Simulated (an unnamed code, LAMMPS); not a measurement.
# A vacancy of B at several sites of glassy 79B2O3-21CaO (mol %) (83 atoms), part 2 of 6

Aim: make a vacancy of B at several sites of glassy 79B2O3-21CaO (mol %) (83 atoms), relax each, and compare their energies.

unnamed code; Kohn-Sham DFT, PBE, PAW (set soft_2), plane waves.

The cell: 30 B, 4 Ca and 49 O. The quench rate of 100 K/ps is orders of magnitude faster than experiment. The starting topology of bonds comes from the classical model. Only the Γ point is sampled, in a cell whose shortest periodic width is 10 Å.

So far. Step 2 (Single point at the start): The r.m.s. force at the start is 1.2 eV/Å. Step 3 (Relaxation): The relaxation converged after 18 steps, 9.26 eV below its start, with a largest force component of 0.038 eV/Å.

## 4. Single point at the relaxed geometry

The electronic structure is read at the final geometry, in a run of its own.

File input.yaml:

```yaml
crystal:
  lattice:
    - [9.64988, 0.0, 0.0]
    - [0.0, 9.64988, 0.0]
    - [0.0, 0.0, 9.64988]
  atoms:
    - { symbol: B, position: [0.35517, 0.33131, 0.32627] }
    - { symbol: B, position: [0.15947, 0.22632, 0.87301] }
    - { symbol: B, position: [0.51792, 0.47972, 0.67739] }
    - { symbol: B, position: [0.06616, 0.07606, 0.49661] }
    - { symbol: B, position: [0.48425, 0.67958, 0.50007] }
    - { symbol: B, position: [0.72978, 0.36299, 0.03445] }
    [... 71 atom lines left out ...]
    - { symbol: O, position: [0.41542, 0.97743, 0.45672] }
    - { symbol: O, position: [0.10147, 0.80271, 0.32625] }
    - { symbol: O, position: [0.69087, 0.99663, 0.88818] }
    - { symbol: O, position: [0.19181, 0.08065, 0.42817] }
    - { symbol: O, position: [0.78731, 0.48408, 0.98898] }
    - { symbol: O, position: [0.6613, 0.94614, 0.63984] }
kpoints:
  mp_grid: { grid: [1, 1, 1] }
hamiltonian:
  xc: pbe
scf:
  occupations: { method: fixed }
output:
  forces: true
  stress: true
  populations: true
  dos:
    method: { smearing: { sigma: 0.1 } }
    de: 0.1
    projected: { site_lists: { B: [B], Ca: [Ca], O: [O] } }
  eigenvalues: true
  write_density: true
  write_potential: true
  volumetric_format: npy
```

On the command line:

```sh
> dft run input.yaml --threads 4 --pin off --max-ram 8192MiB --backend cpu --events-out ev --progress --plain --runs-dir out
```

Numbers of over 12 decimals in the logs are rounded to 6 here.

Output:

```text
[...]
Crystal: 83 atoms, lattice volume = 898.599 Å³
Basis set: ecut = 420 eV, 17557 PW (Γ), exchange–correlation on 144×144×144 points (8 copies of the dense FFT grid, shifted against one another)
Bands: 295, of which v1, the nominal top of the filled ones, is band 212 counted from 1 (211 counted from 0)
Symmetry: 1 space group operations
[...]
k-points: 1
[...]
SCF iter   1: F=—  HF=-39827.121974 eV  |F-HF|=—  |Δ(HF+E_count)|=         —  Δρ=3.65e-3  dr2=8.52e-2  ethr=1.77e-3  ⟨swp⟩=7.0  Hψ=1033  notcnv=0  defer=80
[...]
SCF iter   9: F=-39827.148435 eV  HF=-39827.148435 eV  |F-HF|=1.34e-8  |Δ(HF+E_count)|=   1.50e-8  Δρ=1.25e-6  dr2=1.46e-8  ethr=2.36e-11  ⟨swp⟩=7.0  Hψ=1634  notcnv=0
SCF 1 converged in 9 iterations: F = -39827.148435 eV  dr2 = 1.46e-8
[...]
SCF converged after 9 iterations
Free energy (F): -39827.148435 eV
[...]
Internal energy: -39827.148435 eV  (E = F + TS)
E sigma→0 (E₀):  -39827.148435 eV
Fermi energy:    3.236167 eV
[...]
--- Forces (eV/Å), atoms counted from 1 ---
  atom   1  B      0.00226839     0.01524082     0.00100816
  atom   2  B      0.00292828     0.00793987    -0.01165354
  atom   3  B      0.00625785    -0.00367331    -0.00604825
  atom   4  B     -0.02080234     0.01482985    -0.01176189
  atom   5  B      0.00713230    -0.00177552     0.00593943
  atom   6  B     -0.00169098    -0.00084341    -0.00798068
  atom   7  B      0.03393247     0.02836775     0.02723409
  atom   8  B     -0.00349214    -0.00277509    -0.00323475
  atom   9  B      0.00409913    -0.01383466    -0.00325333
  atom  10  B     -0.00036301    -0.01268932     0.02022508
  atom  11  B      0.00152979     0.00899429    -0.00071938
  atom  12  B      0.01371376    -0.01341875    -0.00068103
  atom  13  B     -0.00014380     0.00132706     0.00290843
  atom  14  B     -0.00319619    -0.00498354    -0.00069652
[...]
atom  82  O      0.00179903    -0.00213194    -0.00149380
  atom  83  O     -0.00126104    -0.00475823     0.00015932
  max |Σ_I F_I| component: 7.35e-5 eV/Å
--- Stress (GPa, compression-positive) ---
        0.724210       0.685545       0.340639
        0.685528       1.146246       1.958075
        0.340632       1.958097       0.761228
  P = ⅓ Tr σ = 0.8772 GPa (8.772 kbar)
--- Band table (eV) ---
[...]
--- Löwdin populations: 83 sites ---
  site symbol       q [e]
     0      B      2.3712
     1      B      2.3359
     2      B      2.3218
[...]
82      O      6.4624
  spilling = 0.009689 (of n_electrons = 424.000000)
```

The job ended after 7 s (4 threads of Intel Xeon Platinum 8488C (Sapphire Rapids), shared host; peak memory 1.2 GiB; 26 s of CPU time).

Numbers from this run:

| Quantity | Value |
| --- | --- |
| free energy | -39827.1484 eV |
| free energy per atom | -479.8452 eV/atom |
| SCF cycles | 9 |
| pressure | 0.8772 GPa |
| r.m.s. force component | 0.00735 eV/Å |
| longest force | 0.05194 eV/Å |
| Fermi energy | 3.236 eV |
| gap (highest filled to lowest empty level) | 4.74 eV |
| spilling of the projection | 0.009689 |

Löwdin charges by element (they lack the spilled electrons, 0.049 e an atom on average):

```csv
element,coordination,atoms,mean charge (e),spread,least,most
B,all,30,0.628,0.0441,0.549,0.693
Ca,all,4,1.82,0.0118,1.80,1.83
O,all,49,-0.449,0.0842,-0.799,-0.357
```

States in the cell by windows of 1 eV, zero at the Fermi level; the larger projections on atomic orbitals stand beside the total:

```csv
from (eV),to (eV),total,O p,B p
-14,-11,0.0,0.0,0.0
-11,-10,1.6,1.1,0.1
-10,-9,17.1,12.2,1.3
-9,-8,18.0,12.5,2.8
-8,-7,28.0,19.1,6.8
-7,-6,20.2,13.8,5.6
-6,-5,18.2,12.5,4.7
-5,-4,28.1,20.8,5.3
-4,-3,34.9,28.4,4.1
-3,-2,46.6,42.1,2.4
-2,-1,53.4,50.7,1.2
-1,0,27.0,25.9,0.5
0,1,0.8,0.7,0.0
1,4,0.0,0.0,0.0
4,5,2.0,0.1,0.3
```

With fixed occupations the program's Fermi level is the highest filled level; weight inside the gap is the broadening of levels at its edges.

Between -26 and -14 eV lie 122 more states.

The levels nearest the highest filled one (over half full), pooled over k-points and spins:

```csv
level less the highest filled one (eV),occupation
-0.498,2
-0.426,2
-0.368,2
-0.272,2
-0.029,2
0,2
4.74,0
5.28,0
5.32,0
5.50,0
5.61,0
5.67,0
```

Electrostatic potential energy in the ac plane at fractional y = 0.094, with atoms of B and Ca and O within 0.2 Å of it. With pseudopotentials it is smooth inside the atoms' cores, unlike the true potential.

Ten even steps from '0' (-46 eV) to '9' (11 eV), each cell a mean:
```
756899999987411478999999998
888999999998766789999999999
999999999999888899999999999
999999999998756888899999999
999999998877301575689999999
999999998545301551268999999
999999998535656753368999999
999999998778899987778999999
789999998889999999999999999
568899998789999999999999998
534789987789999988889999998
400477873148998876678999998
511432450017898731247899998
766510253248898500026899998
888742487788998610026899999
888888899999998753368999999
877889999999999887789999998
766788999999999998889999998
866788999999999996337999998
877789999999888983014778888
888899999988877886223125446
877899999987533588873004335
645799999886200168986447767
524789999986100168998889998
```
Columns run along a (9.6 Å; values clipped at the 3rd and 97th percentile), rows up along c (9.6 Å). Atoms in or near the plane, at fractional coordinates: B at (0.07, 0.50), B at (0.34, 0.47), Ca at (0.51, 0.02), Ca at (0.65, 0.41), O at (0.69, 0.18), O at (0.50, 0.78), O at (0.19, 0.43).

Valence density in the ac plane at fractional y = 0.094, with atoms of B and Ca and O within 0.2 Å of it. It is the smooth field of the valence electrons, not physical close to the nuclei.

Ten steps, logarithmic in the rise over the least value, from '_' (0.0 e/Å³) to '@' (6.6 e/Å³), each cell a mean:
```
--==++==--::..........--**%%%%**--::::::............::
--------::....::::::....--====--::::----::..______..::
----::::....::--==--::::--====--::------::..________::
::::::......--======----**####++--------::..________..
......____..::--======++%%@@@@##======--::..__________
____________..::--====**%%@@@@##++==++++==::..________
....__________..--====++**##**++==++****++--..________
----::..____..::--======----------==++++++--..____..::
**++==::____..--==++++--::........::--==--::..__..::==
##**++--......--++**++--..________..::::....____..--++
****++==--::::--==++++--..______........________..--++
++++++++++++++====++==--::..__..--++==--..______..::==
====++**%%%%##**++==++==--....==##%%%%**--______..::--
======**@@@@%%**++======--::::++%%@@@@%%==..____..::--
::::--++##%%##++--------::..::++%%@@@@##==..____..::::
....::--==++==--::::::::::....--**####++::________....
..::----::::....__........____..::------::____________
::==++==::..__________________..::==++++--::..____....
--==++==::..__________________..==##%%%%**--::::::::::
--------::..________________..::++%%@@@@##++====++++==
==--::::::::..__________::------==##%%%%##++++**##%%**
++--------::..________::++####++====++++++==++##%%%%##
++==++==--::..______..==##@@@@%%==::::----====++****++
==++++++==::..______..++%%@@@@%%++::....::::::------==
```
Columns run along a (9.6 Å), rows up along c (9.6 Å). Atoms in or near the plane, at fractional coordinates: B at (0.07, 0.50), B at (0.34, 0.47), Ca at (0.51, 0.02), Ca at (0.65, 0.41), O at (0.69, 0.18), O at (0.50, 0.78), O at (0.19, 0.43).

Filled and empty levels are parted by 4.74 eV (at Γ alone); a semilocal functional tends to put such gaps too low. In a disordered cell it changes from sample to sample, and tail or defect levels can set it. Mean Löwdin charges: B +0.63, Ca +1.82, O -0.45 e (they miss 0.97 % of the electrons, so they add up to more than the cell's charge). The largest share in the top eV of filled states is O p (97 % of the projected weight), and in the lowest eV of empty states B p (65 % of the projected weight).

## 5. Vacancy of B, site B22

The site has 3 bonded neighbours (O3) at 1.37 Å on average, by cutoffs that count no bonds between two metal atoms or like ions. The change is made in the relaxed cell and the atoms are relaxed again, with spin allowed.

File input.yaml:

```yaml
crystal:
  lattice:
    - [9.64988, 0.0, 0.0]
    - [0.0, 9.64988, 0.0]
    - [0.0, 0.0, 9.64988]
  atoms:
    [... atom lines 1 to 18 left out ...]
    - { symbol: B, position: [0.33687, 0.11012, 0.46945] }
    - { symbol: B, position: [0.05036, 0.04594, 0.0173] }
    - { symbol: B, position: [0.16077, 0.55938, 0.05325] }
    - { symbol: B, position: [0.52782, 0.46236, 0.16061] }
    - { symbol: B, position: [0.37965, 0.14777, 0.73734] }
    - { symbol: B, position: [0.13389, 0.66479, 0.2957] }
    - { symbol: B, position: [0.64101, 0.70625, 0.12866] }
    [... atom lines 26 to 82 left out ...]
magnetization:
  spin_polarized: true
kpoints:
  mp_grid: { grid: [1, 1, 1] }
hamiltonian:
  xc: pbe
scf:
  occupations: { method: fermi_dirac, width: 0.025 }
  lower_state_search: "off"
output:
  forces: true
  eigenvalues: true
relax:
  f_tol: 0.05
  max_steps: 90
```

Output:

```text
[...]
Crystal: 82 atoms, lattice volume = 898.599 Å³
Basis set: ecut = 420 eV, 17557 PW (Γ), exchange–correlation on 144×144×144 points (8 copies of the dense FFT grid, shifted against one another)
Bands: 294, of which v1, the nominal top of the filled ones, is band 211 counted from 1 (210 counted from 0)
Symmetry: 1 space group operations
[...]
k-points: 1
[...]
Starting moments: Σ|m| = 1.8 μB on 3 of 82 sites
[...]
SCF iter   1: F=—  HF=-39702.986421 eV  |F-HF|=—  |Δ(HF+E_count)|=         —  Δρ=6.20e-2 (↑5.85e-2 ↓6.20e-2)  dr2=1.88e2  dr2_m=6.88e-1  M=2.744 μB ∫|m|=2.863 μB  β_m=1.00  ethr=3.10e-3  ⟨swp⟩=9.5  Hψ=2993  notcnv=0  defer=100
[...]
spin=Collinear: Resta preconditioning applied to the charge; magnetization (m = ρ↑ − ρ↓) channel mixes plain (no charge-response kernel on spin).
SCF iter   2: F=—  HF=-39675.477758 eV  |F-HF|=—  |Δ(HF+E_count)|=    2.75e1  Δρ=4.84e-2 (↑3.28e-2 ↓4.84e-2)  dr2=6.56e1  dr2_m=2.06e0  M=1.939 μB ∫|m|=2.214 μB  β_m=0.30  ethr=3.10e-3  ⟨swp⟩=4.0  Hψ=1186  notcnv=0  defer=132
[...]
spin=Collinear: Kerker preconditioning applied to the charge; magnetization (m = ρ↑ − ρ↓) channel mixes plain (no charge-response kernel on spin).
SCF iter   3: F=—  HF=-39669.146804 eV  |F-HF|=—  |Δ(HF+E_count)|=    6.33e0  Δρ=2.75e-2 (↑2.32e-2 ↓2.75e-2)  dr2=2.83e1  dr2_m=5.34e-1  M=2.975 μB ∫|m|=3.084 μB  β_m=0.30  ethr=3.10e-3  ⟨swp⟩=3.0  Hψ=987  notcnv=0  defer=156
SCF iter   4: F=—  HF=-39663.316126 eV  |F-HF|=—  |Δ(HF+E_count)|=    5.83e0  Δρ=1.53e-2 (↑1.29e-2 ↓1.53e-2)  dr2=8.90e0  dr2_m=1.94e-1  M=2.999 μB ∫|m|=3.092 μB  β_m=1.00  ethr=3.10e-3  ⟨swp⟩=3.0  Hψ=1110  notcnv=0  defer=156
[...]
SCF iter  14: F=—  HF=-39661.002813 eV  |F-HF|=—  |Δ(HF+E_count)|=   1.74e-3  Δρ=1.05e-3 (↑4.88e-4 ↓1.05e-3)  dr2=2.35e-2  dr2_m=1.35e-3  M=2.999 μB ∫|m|=3.145 μB  β_m=0.30  ethr=7.86e-6  ⟨swp⟩=2.0  Hψ=904  notcnv=0  defer=148
[...]
spin-set hold released at iteration 14 (site moments contracting): the magnetisation degrees of freedom join the quasi-Newton model from the next iteration; the mixer history was flushed
SCF iter  15: F=—  HF=-39661.002716 eV  |F-HF|=—  |Δ(HF+E_count)|=   9.71e-5  Δρ=8.57e-4 (↑3.21e-4 ↓8.57e-4)  dr2=1.17e-2  dr2_m=1.89e-3  M=2.999 μB ∫|m|=3.147 μB  β_m=0.26  ethr=5.58e-6  ⟨swp⟩=2.0  Hψ=734  notcnv=0  defer=148
[...]
SCF iter  20: F=-39661.002789 eV  HF=-39661.002789 eV  |F-HF|=5.14e-7  |Δ(HF+E_count)|=   5.62e-6  Δρ=3.46e-5 (↑1.22e-5 ↓3.46e-5)  dr2=8.25e-6  dr2_m=3.38e-6  M=2.999 μB ∫|m|=3.148 μB  ethr=1.48e-8  ⟨swp⟩=17.0  Hψ=4432  notcnv=0
SCF 1 converged in 20 iterations: F = -39661.002789 eV  dr2 = 8.25e-6
[...]
relax step   1: F+E_penalty+E_count = -39661.00278866 eV  Δ(F+E_penalty+E_count) = +0.000e0 eV  max|allowed force component| = 1.169e0 eV/Å  Δτ_max = 0.0000 Å  (20 SCF iters, dr2 threshold 6.25e-5 eV, accepted)
[... from here on, the SCF cycles and remarks between the steps are left out ...]
relax step   2: F+E_penalty+E_count = -39661.32170209 eV  Δ(F+E_penalty+E_count) = -3.189e-1 eV  max|allowed force component| = 8.056e-1 eV/Å  Δτ_max = 0.1604 Å  (8 SCF iters, dr2 threshold 8.54e-5 eV, accepted)
relax step   3: F+E_penalty+E_count = -39661.44037509 eV  Δ(F+E_penalty+E_count) = -1.187e-1 eV  max|allowed force component| = 5.204e-1 eV/Å  Δτ_max = 0.1317 Å  (8 SCF iters, dr2 threshold 4.06e-5 eV, accepted)
relax step   4: F+E_penalty+E_count = -39661.49067335 eV  Δ(F+E_penalty+E_count) = -5.030e-2 eV  max|allowed force component| = 2.792e-1 eV/Å  Δτ_max = 0.0500 Å  (6 SCF iters, dr2 threshold 1.00e-4 eV, accepted)
relax step   5: F+E_penalty+E_count = -39661.53853127 eV  Δ(F+E_penalty+E_count) = -4.786e-2 eV  max|allowed force component| = 2.447e-1 eV/Å  Δτ_max = 0.0758 Å  (7 SCF iters, dr2 threshold 2.24e-5 eV, accepted)
relax step   6: F+E_penalty+E_count = -39661.57687404 eV  Δ(F+E_penalty+E_count) = -3.834e-2 eV  max|allowed force component| = 4.734e-1 eV/Å  Δτ_max = 0.1215 Å  (8 SCF iters, dr2 threshold 1.72e-5 eV, accepted)
relax step   7: F+E_penalty+E_count = -39661.60633570 eV  Δ(F+E_penalty+E_count) = -2.946e-2 eV  max|allowed force component| = 2.835e-1 eV/Å  Δτ_max = 0.0450 Å  (6 SCF iters, dr2 threshold 1.00e-4 eV, accepted)
relax step   8: F+E_penalty+E_count = -39661.62937971 eV  Δ(F+E_penalty+E_count) = -2.304e-2 eV  max|allowed force component| = 1.348e-1 eV/Å  Δτ_max = 0.0515 Å  (6 SCF iters, dr2 threshold 2.88e-5 eV, accepted)
relax step   9: F+E_penalty+E_count = -39661.59434102 eV  Δ(F+E_penalty+E_count) = +3.504e-2 eV  max|allowed force component| = 3.533e-1 eV/Å  Δτ_max = 0.1190 Å  (9 SCF iters, dr2 threshold 4.11e-6 eV, rejected (line search))
relax step  10: F+E_penalty+E_count = -39661.64473636 eV  Δ(F+E_penalty+E_count) = -1.536e-2 eV  max|allowed force component| = 9.220e-2 eV/Å  Δτ_max = 0.0571 Å  (10 SCF iters, accepted)
relax step  11: F+E_penalty+E_count = -39661.65346020 eV  Δ(F+E_penalty+E_count) = -8.724e-3 eV  max|allowed force component| = 9.222e-2 eV/Å  Δτ_max = 0.1000 Å  (10 SCF iters, accepted)
relax step  12: F+E_penalty+E_count = -39661.65972497 eV  Δ(F+E_penalty+E_count) = -6.265e-3 eV  max|allowed force component| = 1.025e-1 eV/Å  Δτ_max = 0.0460 Å  (8 SCF iters, dr2 threshold 3.98e-6 eV, accepted)
relax step  13: F+E_penalty+E_count = -39661.66336971 eV  Δ(F+E_penalty+E_count) = -3.645e-3 eV  max|allowed force component| = 6.610e-2 eV/Å  Δτ_max = 0.0457 Å  (6 SCF iters, dr2 threshold 1.05e-5 eV, accepted)
relax step  14: F+E_penalty+E_count = -39661.65405072 eV  Δ(F+E_penalty+E_count) = +9.319e-3 eV  max|allowed force component| = 2.076e-1 eV/Å  Δτ_max = 0.0484 Å  (10 SCF iters, rejected (line search))
relax step  15: F+E_penalty+E_count = -39661.66679408 eV  Δ(F+E_penalty+E_count) = -3.424e-3 eV  max|allowed force component| = 3.659e-2 eV/Å  Δτ_max = 0.0206 Å  (9 SCF iters, accepted)
SCF converged after 9 iterations
Magnetization: 3.0000 μB (212.0000 up, 209.0000 down)
Absolute magnetization: 3.1689 μB (∫|ρ↑−ρ↓|, with the PAW one-centre terms)
[...]
Per-site moments (μB) at R_I (Å): [(-3.4828244879630086e-6, 0.566678), (-0.000309474, 0.550715), (-1.7656062737952337e-5, 0.560793), (-4.622712016699983e-6, 0.545249), (3.469169909830187e-5, 0.564810), [...]
Free energy (F): -39661.666794 eV
[...]
Internal energy: -39661.666794 eV  (E = F + TS)
E sigma→0 (E₀):  -39661.666794 eV
Entropy (-TS):   -0.000000 eV (-0.000 meV/atom)
Fermi energy:    3.511277 eV
[...]
Σ components = -39661.666794   (vs F -39661.666794, Δ=0.00e0)
--- Forces (eV/Å), atoms counted from 1 ---
  atom   1  B      0.00449844    -0.00390062     0.00017779
  atom   2  B     -0.01985604     0.00017068    -0.02182031
  atom   3  B      0.00390605     0.01631268     0.00840254
  atom   4  B     -0.01639139     0.00541108    -0.00378228
[...]
atom  82  O      0.01007220    -0.00793343    -0.00841245
  max |Σ_I F_I| component: 1.20e-4 eV/Å
--- Band table (eV) ---
[...]
--- Relaxed structure (15 steps of the walk, 13 accepted, 0 SCFs on fresh bases) ---
  F+E_penalty+E_count = -39661.66679408 eV   max|allowed force component| = 3.659e-2 eV/Å
  atoms:
    - { symbol: B, position: [0.356710, 0.335993, 0.327401] }
    - { symbol: B, position: [0.159557, 0.219172, 0.873949] }
    - { symbol: B, position: [0.513746, 0.484868, 0.676956] }
    - { symbol: B, position: [0.065744, 0.075481, 0.503266] }
[...]
- { symbol: O, position: [0.662729, 0.949499, 0.638468] }
```

Elapsed: 2.3 min, on 4 threads; peak memory 1.8 GiB.

The relaxation converged after 15 steps, 0.664 eV below its start, with a largest force component of 0.037 eV/Å.

The surroundings of the place of the removed atom, after relaxation: 10 atoms, nearest first, with positions taken from that point. Atoms keep their numbers of the cell before the removal, where the removed atom was number 22.

```csv
atom,x,y,z,distance (Å),bonds,moment (μB)
O63,1.04,-0.01,-0.14,1.05,1,0.41
O54,-0.56,1.02,0.87,1.45,1,0.76
O71,-0.93,-0.86,-1.03,1.63,2,0.46
B30,1.91,-0.72,0.60,2.13,3,0.00
B8,-1.72,-1.40,0.01,2.22,4,-0.01
O61,-1.95,-0.69,1.26,2.42,2,0.14
B20,-0.31,1.45,2.21,2.66,4,-0.01
O41,-1.18,-2.74,0.40,3.01,3,0.01
O50,2.43,-0.32,1.86,3.08,3,0.02
O35,2.46,-1.87,0.08,3.09,2,0.02
```

The column of bonds counts only the pairs O-B within 1.83 Å, O-Ca within 3.08 Å; other neighbours, such as metal atoms beside each other in a compound, aren't counted, and periodic images can show an atom twice.

The largest move is 0.63 Å, by O35.

(Continued in part 3 of 6.)

[Logs are printed without paths, hosts, clocks, repeated set-up lines and the standing remarks that a program may print on its own settings, such as how far it seeks lower states.]

[Hosts, paths, dates, database ids (printed as entryN), source tags and the programs' standing remarks are cut or masked in the printed files.]
